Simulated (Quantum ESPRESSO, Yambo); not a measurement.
Planning a run of Yambo 5.3.0 on SnTe (puckered monolayer (GeS type)). The input:

```
HF_and_locXC
gw0
dyson
ppa
em1d
rim_cut
rim_w
RandQpts= 3000000
RandGvec= 100 RL
CUTGeo= "slab z"
RandGvecW= 9 RL
EXXRLvcs= 88 Ry
VXCRLvcs= 352 Ry
Chimod= "HARTREE"
% BndsRnXp
 1 | 134 |
%
NGsBlkXp= 6.5 Ry
% LongDrXp
 1 | 1 | 0 |
%
% GbndRnge
 1 | 134 |
%
DysSolver= "n"
ExtendOut
PPAPntXp= 27.21138 eV
% QPkrange
 7 | 7 | 45 | 48 |
 3 | 3 | 45 | 48 |
 1 | 1 | 45 | 48 |
%
```

```sh
OMP_NUM_THREADS=2 mpirun -n 2 yambo -F gw1.in -J gw1 -C gw1 > gw1.log
```

The stored states that it reads are on a 4×4×1 mesh. The cell holds 4 atoms: 2 Sn and 2 Te. Cell: a = 4.597 Å, b = 4.541 Å, c = 15.000 Å, α = 90.0°, β = 90.0°, γ = 90.0°. Vacuum lies along c.

Q: How long will it take on 2 MPI ranks of Arm Neoverse V2, shared host, and how much memory?

It took 8.1 min; on shared hardware allow 4.1 min to 16 min. Peak host memory was 4.2 GiB.

The screening grows as filled bands × empty bands × pairs of k points, times the square of the screening basis for the matrix.

[Paths, hosts, dates, memory and timing lines, banners, echoed tables and standing remarks are left out of the program output.]

[Logs are printed without paths, hosts, clocks, repeated set-up lines and the standing remarks that a program may print on its own settings, such as how far it seeks lower states.]

[Runs of the session that timed out or met a known fault of the program may be left out.]

[Hosts, paths, dates, database ids (printed as entryN), source tags and the programs' standing remarks are cut or masked in the printed files.]

[This study's Quantum ESPRESSO runs used version 7.5.]
